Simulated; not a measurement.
# Amorphous Si (76 atoms): a short ab initio trajectory, part 2 of 2

Aim: follow amorphous Si (76 atoms) for a short time with forces from DFT, then look at structure and electrons in the last frame.

Kohn-Sham DFT, PBE, PAW (set soft_2), plane waves.

The cell: 76 Si. The quench rate of 50 K/ps is orders of magnitude faster than experiment. The starting topology of bonds comes from the classical model. Only the Γ point is sampled, in a cell whose shortest periodic width is 12 Å.

So far. Step 2 (Dynamics started at 900 K): Over the second half of 378 fs the temperature averages 513 K with swings of 49 K r.m.s. The conserved energy stays within 0.38 meV/atom, peak to peak. The atoms reach a mean square displacement of 0.12 Å² at the end; the farthest move is 1.56 Å. The mean temperature of 513 K lies well off the 900 K of the input: without a thermostat, part of the starting kinetic energy flows into potential energy (about half from a start near a minimum).

## 3. Distances and neighbours late in the run

The g(r) is a mean over the second half; what follows it is taken at the last frame.

Density 2.24 g/cm³, 20.86 Å³ an atom.

Mean of 15 frames. Pair distribution function in bins of 0.2 Å:

| r (Å) | total |
| --- | --- |
| 2.10 | 0.03 |
| 2.30 | 3.06 |
| 2.50 | 2.46 |
| 2.70 | 0.25 |
| 2.90 | 0.07 |
| 3.10 | 0.20 |
| 3.30 | 0.52 |
| 3.50 | 0.98 |
| 3.70 | 1.65 |
| 3.90 | 1.76 |
| 4.10 | 1.56 |
| 4.30 | 1.07 |
| 4.50 | 0.83 |
| 4.70 | 0.80 |
| 4.90 | 0.79 |
| 5.10 | 0.79 |
| 5.30 | 0.82 |
| 5.50 | 1.00 |
| 5.70 | 1.15 |

Bonds by pair of elements; cutoffs follow the first minimum of g(r), held within bounds set by covalent radii, and pairs that aren't listed don't count as bonded:

| pair A-B | cutoff (Å) | bonds | mean length (Å) | spread (Å) | shortest (Å) | B about A | A about B |
| --- | --- | --- | --- | --- | --- | --- | --- |
| Si-Si | 2.88 | 155 | 2.42 | 0.111 | 2.22 | 4.08 | 4.08 |

How many atoms have how many bonded neighbours:

| element | mean | 3 | 4 | 5 | 6 |
| --- | --- | --- | --- | --- | --- |
| Si | 4.08 | 1 | 69 | 5 | 1 |

Bond angles (no mean is given where the spread exceeds 20°):

| angle | count | mean (°) | spread (°) |
| --- | --- | --- | --- |
| Si-Si-Si | 482 | 108 | 16.9 |

Bond length by coordination (bonds to H left out):

| element | coordination | atoms | mean bond length (Å) |
| --- | --- | --- | --- |
| Si | 3 | 1 | 2.39 |
| Si | 4 | 69 | 2.41 |
| Si | 5 | 5 | 2.50 |
| Si | 6 | 1 | 2.55 |

Rings of the network by King's shortest-path rule, up to 12 atoms, one path for each pair of neighbours; H, halogens, alkali and alkaline-earth atoms are left out, and the last column divides by all other atoms, bonded or not:

| ring size (atoms) | rings | per network atom |
| --- | --- | --- |
| 3 | 3 | 0.039 |
| 4 | 6 | 0.079 |
| 5 | 37 | 0.487 |
| 6 | 59 | 0.776 |
| 7 | 38 | 0.5 |
| 8 | 4 | 0.053 |

The first maximum of g(r) stands at about 2.4 Å. Counting bonds as in the table, 91 % of Si atoms have 4 bonded neighbours. The Si-Si-Si angle averages 108° with a spread of 17°. Bonds at Si atoms with 4 neighbours average 2.41 Å, against 2.50 Å at those with 5. Rings of 6 atoms are the most common (40 % of those counted); sizes run from 3 to 8.

## 4. Single point at the last frame

The last frame is solved once more, with the analyses that the dynamics left out.

Contents of input.yaml:

```yaml
crystal:
  lattice:
    - [11.6597, 0.0, 0.0]
    - [0.0, 11.6597, 0.0]
    - [0.0, 0.0, 11.6597]
  atoms:
    - { symbol: Si, position: [0.86106, 0.8681, 0.23502] }
    - { symbol: Si, position: [0.78584, 0.19369, 0.2239] }
    - { symbol: Si, position: [0.69557, 0.2559, 0.93206] }
    - { symbol: Si, position: [0.98388, 0.36406, 0.3946] }
    [... 66 atom lines left out ...]
    - { symbol: Si, position: [0.39349, 0.3609, 0.0371] }
    - { symbol: Si, position: [0.88183, 0.7245, 0.38375] }
    - { symbol: Si, position: [0.32204, 0.87871, 0.32752] }
    - { symbol: Si, position: [0.48752, 0.0701, 0.14836] }
    - { symbol: Si, position: [0.67724, 0.44031, 0.6871] }
    - { symbol: Si, position: [0.32364, 0.81835, 0.80243] }
kpoints:
  mp_grid: { grid: [1, 1, 1] }
hamiltonian:
  xc: pbe
scf:
  occupations: { method: fermi_dirac, width: 0.025 }
output:
  forces: true
  stress: true
  populations: true
  dos:
    method: { smearing: { sigma: 0.15 } }
    de: 0.1
    projected: { site_lists: { Si: [Si] } }
  eigenvalues: true
  write_density: true
  write_potential: true
  volumetric_format: npy
  elf: true
```

Run with:

```console
$ dft run input.yaml --threads 4 --pin off --max-ram 8192MiB --backend cpu --events-out ev --progress --plain --runs-dir out
```

Numbers of over 12 decimals in the logs are rounded to 6 here.

What it wrote:

```text
[...]
Crystal: 76 atoms, lattice volume = 1585.120 Å³
Basis set: ecut = 420 eV, 31103 PW (Γ), exchange–correlation on 160×160×160 points (8 copies of the dense FFT grid, shifted against one another)
Bands: 228, of which v1, the nominal top of the filled ones, is band 152 counted from 1 (151 counted from 0)
Symmetry: 1 space group operations
[...]
k-points: 1
[...]
SCF iter   1: F=—  HF=-48296.472786 eV  |F-HF|=—  |Δ(HF+E_count)|=         —  Δρ=4.02e-3  dr2=9.78e-1  ethr=1.77e-3  ⟨swp⟩=6.0  Hψ=1062  notcnv=0  defer=34
[...]
SCF iter  11: F=-48296.334759 eV  HF=-48296.334759 eV  |F-HF|=3.05e-8  |Δ(HF+E_count)|=   4.78e-8  Δρ=6.80e-7  dr2=5.48e-8  ethr=3.29e-11  ⟨swp⟩=21.0  Hψ=1982  notcnv=0
SCF 1 converged in 11 iterations: F = -48296.334759 eV  dr2 = 5.48e-8
[...]
SCF converged after 11 iterations
Free energy (F): -48296.334759 eV
[...]
Internal energy: -48296.333273 eV  (E = F + TS)
E sigma→0 (E₀):  -48296.334016 eV
Entropy (-TS):   -0.001485 eV (-0.020 meV/atom)
Fermi energy:    5.921114 eV
[...]
--- Forces (eV/Å), atoms counted from 1 ---
  atom   1  Si     0.57111855    -0.68361159     0.15534642
  atom   2  Si     0.75379158    -1.87502359    -0.20105772
  atom   3  Si     0.52641431     0.16667116     0.99312049
  atom   4  Si    -0.30567181     0.38406879    -0.68415447
  atom   5  Si     0.17551385    -0.78871111     0.31469081
  atom   6  Si     0.92720196     0.88871841    -0.38967518
  atom   7  Si    -0.64960904     0.59664928     0.36828181
  atom   8  Si     0.03428203    -0.92906163    -0.20112214
  atom   9  Si     0.42038373     0.52723010     0.39452107
  atom  10  Si    -0.39476846     0.20069983     0.05404775
  atom  11  Si    -0.74825849    -0.20365293     2.05931455
  atom  12  Si    -1.11464455     0.62065745    -0.15786826
  atom  13  Si    -1.23316706    -0.54949823     0.42087254
  atom  14  Si     2.05364745    -0.02661243    -1.44126823
[...]
atom  75  Si    -0.26274034     0.45417632     0.18467594
  atom  76  Si    -0.28138088    -1.22810802     0.69506330
  max |Σ_I F_I| component: 2.43e-5 eV/Å
--- Stress (GPa, compression-positive) ---
       -1.452577       0.368395       0.119113
        0.368395      -0.157440      -0.289396
        0.119113      -0.289396      -1.238255
  P = ⅓ Tr σ = -0.9494 GPa (-9.494 kbar)
--- Band table (eV) ---
[...]
--- Löwdin populations: 76 sites ---
  site symbol       q [e]
     0     Si      3.9535
     1     Si      3.9779
     2     Si      3.9161
[...]
75     Si      3.9867
  spilling = 0.011786 (of n_electrons = 304.000000)
```

Wall time 15 s (4 threads of Arm Neoverse V2, shared host); peak memory 1.4 GiB; 59 s of CPU time.

Read from the output:

```yaml
free_energy: -48296.3348 eV
free_energy_per_atom: -635.4781 eV/atom
scf_cycles: 11
pressure: -0.9494 GPa
r_m_s_force_component: 0.6823 eV/Å
longest_force: 2.509 eV/Å
fermi_energy: 5.921 eV
spacing_of_highest_filled_and_lowest_empty_level: 0.3111 eV
spilling_of_the_projection: 0.01179
```

Neighbours are counted within 2.88 Å (Si-Si), the cutoffs taken from the dynamics.

Length of the force by element and coordination:

| element | coordination | atoms | mean length of the force (eV/Å) | spread | least | most |
| --- | --- | --- | --- | --- | --- | --- |
| Si | all | 76 | 1.09 | 0.449 | 0.204 | 2.51 |
| Si | 3 | 1 | 0.995 | 0 | 0.995 | 0.995 |
| Si | 4 | 69 | 1.09 | 0.456 | 0.204 | 2.51 |
| Si | 5 | 5 | 1.17 | 0.407 | 0.488 | 1.62 |
| Si | 6 | 1 | 0.720 | 0 | 0.720 | 0.720 |

The mean of these charges, 0.047 e, is only the charge that the projection spills.

Löwdin charges by element and coordination (they lack the spilled electrons, 0.047 e an atom on average):

| element | coordination | atoms | mean charge (e) | spread | least | most |
| --- | --- | --- | --- | --- | --- | --- |
| Si | all | 76 | 0.0471 | 0.0299 | -0.0437 | 0.134 |
| Si | 3 | 1 | 0.0985 | 0 | 0.0985 | 0.0985 |
| Si | 4 | 69 | 0.0443 | 0.0277 | -0.0437 | 0.132 |
| Si | 5 | 5 | 0.0717 | 0.0405 | 0.0367 | 0.134 |
| Si | 6 | 1 | 0.072 | 0 | 0.072 | 0.072 |

States in the cell by windows of 0.5 eV, zero at the Fermi level; the larger projections on atomic orbitals stand beside the total:

| from (eV) | to (eV) | total | Si p | Si s |
| --- | --- | --- | --- | --- |
| -10 | -9.5 | 9.0 | 3.0 | 6.0 |
| -9.5 | -9 | 10.0 | 3.5 | 6.5 |
| -9 | -8.5 | 7.5 | 2.6 | 4.9 |
| -8.5 | -8 | 10.6 | 3.9 | 6.7 |
| -8 | -7.5 | 13.2 | 5.1 | 8.0 |
| -7.5 | -7 | 11.5 | 5.0 | 6.4 |
| -7 | -6.5 | 11.5 | 5.8 | 5.7 |
| -6.5 | -6 | 9.3 | 5.1 | 4.1 |
| -6 | -5.5 | 11.2 | 6.8 | 4.2 |
| -5.5 | -5 | 8.6 | 5.9 | 2.7 |
| -5 | -4.5 | 10.7 | 8.4 | 2.2 |
| -4.5 | -4 | 14.7 | 12.0 | 2.5 |
| -4 | -3.5 | 12.8 | 10.8 | 1.9 |
| -3.5 | -3 | 17.6 | 15.3 | 2.2 |
| -3 | -2.5 | 21.9 | 19.6 | 2.0 |
| -2.5 | -2 | 26.9 | 24.5 | 2.1 |
| -2 | -1.5 | 21.7 | 19.8 | 1.6 |
| -1.5 | -1 | 20.3 | 18.5 | 1.4 |
| -1 | -0.5 | 14.6 | 13.0 | 1.2 |
| -0.5 | 0 | 8.2 | 6.7 | 1.2 |
| 0 | 0.5 | 6.6 | 4.8 | 1.3 |
| 0.5 | 1 | 13.2 | 8.8 | 3.3 |
| 1 | 1.5 | 14.5 | 9.6 | 3.4 |
| 1.5 | 2 | 20.9 | 13.7 | 4.5 |
| 2 | 2.5 | 24.5 | 16.1 | 4.5 |
| 2.5 | 3 | 21.9 | 14.2 | 3.7 |

Between -13 and -10 eV lie 32 more states.

The levels nearest the highest filled one (over half full), pooled over k-points and spins:

| level less the highest filled one (eV) | occupation |
| --- | --- |
| -0.455 | 2 |
| -0.392 | 2 |
| -0.332 | 2 |
| -0.227 | 2 |
| -0.122 | 2 |
| 0 | 2.00 |
| 0.311 | 0.004 |
| 0.389 | 0 |
| 0.592 | 0 |
| 0.661 | 0 |
| 0.731 | 0 |
| 0.855 | 0 |

ELF in the ab plane at fractional z = 0.033, with atoms of Si within 0.2 Å of it. It is the smooth field of the valence electrons, not physical close to the nuclei.

Values, 13 rows by 16 columns, each cell a mean:
```
0.04 0.10 0.39 0.66 0.71 0.30 0.17 0.59 0.64 0.57 0.29 0.23 0.49 0.65 0.46 0.15
0.43 0.38 0.60 0.74 0.85 0.44 0.23 0.59 0.54 0.80 0.49 0.13 0.39 0.77 0.60 0.54
0.82 0.59 0.52 0.45 0.52 0.35 0.37 0.76 0.70 0.43 0.17 0.07 0.31 0.58 0.39 0.77
0.59 0.62 0.38 0.11 0.21 0.53 0.56 0.59 0.53 0.11 0.23 0.52 0.60 0.87 0.74 0.59
0.54 0.67 0.52 0.22 0.08 0.38 0.73 0.66 0.30 0.08 0.41 0.69 0.37 0.64 0.47 0.16
0.69 0.40 0.46 0.61 0.26 0.12 0.19 0.19 0.27 0.39 0.29 0.54 0.75 0.71 0.24 0.27
0.88 0.74 0.56 0.65 0.51 0.40 0.32 0.48 0.46 0.48 0.64 0.61 0.74 0.66 0.40 0.55
0.70 0.60 0.18 0.25 0.56 0.71 0.50 0.83 0.73 0.49 0.73 0.66 0.35 0.56 0.82 0.67
0.84 0.67 0.14 0.06 0.40 0.52 0.43 0.68 0.58 0.41 0.37 0.54 0.56 0.46 0.52 0.68
0.77 0.73 0.35 0.04 0.14 0.46 0.79 0.80 0.50 0.70 0.54 0.42 0.41 0.26 0.26 0.54
0.40 0.48 0.48 0.09 0.02 0.08 0.39 0.59 0.55 0.65 0.43 0.50 0.65 0.44 0.77 0.82
0.53 0.51 0.31 0.09 0.03 0.03 0.24 0.65 0.70 0.32 0.07 0.28 0.51 0.48 0.66 0.72
0.13 0.12 0.15 0.29 0.22 0.05 0.13 0.41 0.41 0.15 0.05 0.26 0.78 0.85 0.50 0.16
```
Columns run along a (11.7 Å), rows up along b (11.7 Å). Atoms in or near the plane, at fractional coordinates: Si at (0.90, 0.81), Si at (0.04, 0.18), Si at (0.10, 0.57), Si at (0.83, 0.13), Si at (0.79, 0.42), Si at (0.57, 0.46), Si at (0.39, 0.36).

Valence density in the ab plane at fractional z = 0.033, with atoms of Si within 0.2 Å of it. It is the smooth field of the valence electrons, not physical close to the nuclei.

Ten even steps from '0' (0.01 e/Å³) to '9' (0.57 e/Å³), each cell a mean:
```
000001233210001233321101134442100
000013456421001356653211123554210
111124578642112455775311123576532
322234577632113566664210013664455
644333344332224565432100013541268
554432112223445664210001124675577
344432111123566653100012456776443
235542100013577642100135656753211
246664210012356531100135523542101
354235421001122211111124555531001
365236532110001112333223577521001
467655432211111234455434577531112
665432222333333465225655666653334
664211112356667897435666621476665
554200001366436887554445644566665
653100001245225864332223555433456
554210000124579975432223332211234
665310000012469975553323332211124
544531000000136643564323445443345
423542000000024666643222466456667
545542000000013576521011353126766
333321000000002343210001255455433
111111000000001222100000247874211
000001111000001122110000235653100
```
Columns run along a (11.7 Å), rows up along b (11.7 Å). Atoms in or near the plane, at fractional coordinates: Si at (0.90, 0.81), Si at (0.04, 0.18), Si at (0.10, 0.57), Si at (0.83, 0.13), Si at (0.79, 0.42), Si at (0.57, 0.46), Si at (0.39, 0.36).

Löwdin charges run from -0.04 to +0.13 e, about a mean that is the spilled charge alone. Within 0.4 eV of the Fermi level the largest share is Si p (82 % of the projected weight).

The surroundings of Si29, which has 5 bonded neighbours where the commonest count for Si is 4, nearest first, numbered as they follow in the input and with coordinates relative to it.

| atom | x | y | z | distance (Å) | bonds | Löwdin charge (e) | Fx | Fy | Fz (eV/Å) |
| --- | --- | --- | --- | --- | --- | --- | --- | --- | --- |
| Si29 | 0.00 | 0.00 | 0.00 | 0.00 | 5 | 0.13 | -0.41 | 0.14 | 0.23 |
| Si38 | 0.85 | -1.95 | 1.10 | 2.40 | 4 | -0.04 | -0.14 | 0.37 | 0.22 |
| Si73 | -2.07 | 0.14 | -1.26 | 2.43 | 4 | 0.06 | 0.36 | 0.12 | 1.27 |
| Si20 | -0.44 | 1.74 | 1.86 | 2.58 | 4 | 0.06 | -0.31 | -0.42 | -0.90 |
| Si70 | 1.42 | -1.88 | -1.15 | 2.62 | 5 | 0.11 | -1.44 | -0.59 | -0.45 |
| Si63 | 1.92 | 0.17 | -2.13 | 2.87 | 5 | 0.04 | -0.98 | 0.18 | -0.88 |
| Si68 | 1.56 | 2.48 | -1.75 | 3.41 | 4 | 0.04 | -0.25 | 0.46 | -0.01 |
| Si6 | 3.03 | -1.14 | 1.43 | 3.54 | 4 | 0.06 | 0.93 | 0.89 | -0.39 |
| Si12 | -2.02 | 2.37 | -1.87 | 3.63 | 4 | 0.05 | -1.11 | 0.62 | -0.16 |
| Si16 | 1.55 | 2.91 | 1.78 | 3.75 | 4 | 0.04 | 0.69 | -0.91 | 0.28 |
| Si33 | -3.72 | -0.55 | 0.56 | 3.80 | 4 | 0.05 | 0.41 | 0.06 | -0.93 |
| Si36 | 0.78 | 3.93 | -0.07 | 4.01 | 4 | 0.03 | 0.09 | 0.98 | -1.28 |
| Si19 | -0.28 | 0.86 | 3.98 | 4.09 | 4 | 0.04 | 0.07 | 0.13 | -0.14 |

The column of bonds counts only the pairs Si-Si within 2.88 Å; other neighbours, such as metal atoms beside each other in a compound, aren't counted, and periodic images can show an atom twice.

## 5. Outcome

- mean temperature, second half: 512.6 K
- temperature swing, second half: 49.28 K
- slope of the conserved energy against time, by least squares: 0.0286 meV/atom/ps
- free energy per atom: -635.4781 eV/atom
- pressure: -0.9494 GPa
- r.m.s. force component: 0.6823 eV/Å
- gap (highest filled to lowest empty level): 0.3111 eV
- wall time of the 2 DFT runs: 14 min

In words: Over the second half of 378 fs the temperature averages 513 K with swings of 49 K r.m.s. The conserved energy stays within 0.38 meV/atom, peak to peak. The mean temperature of 513 K lies well off the 900 K of the input: without a thermostat, part of the starting kinetic energy flows into potential energy (about half from a start near a minimum). The count of bonds goes from 158 in the first frame to 155 in the last, by one set of cutoffs: 5 pairs passed out of them and 2 came within. The run spans 0.38 ps, too short for its means to be equilibrium values. Counting bonds as in the table, 91 % of Si atoms have 4 bonded neighbours. The highest filled and lowest empty levels differ by 0.311 eV (at Γ alone); a semilocal functional tends to put such gaps too low. In a disordered cell it changes from sample to sample, and tail or defect levels can set it.

Caveats: The network of bonds at the start is that of the classical potential that made the cell; in DFT 5 of its 158 bonded pairs passed out of the cutoffs and 2 came within them. The pressure of a single frame lacks the kinetic term, about 0.34 GPa here.

[Logs are printed without paths, hosts, clocks, repeated set-up lines and the standing remarks that a program may print on its own settings, such as how far it seeks lower states.]

[Hosts, paths, dates, database ids (printed as entryN), source tags and the programs' standing remarks are cut or masked in the printed files.]
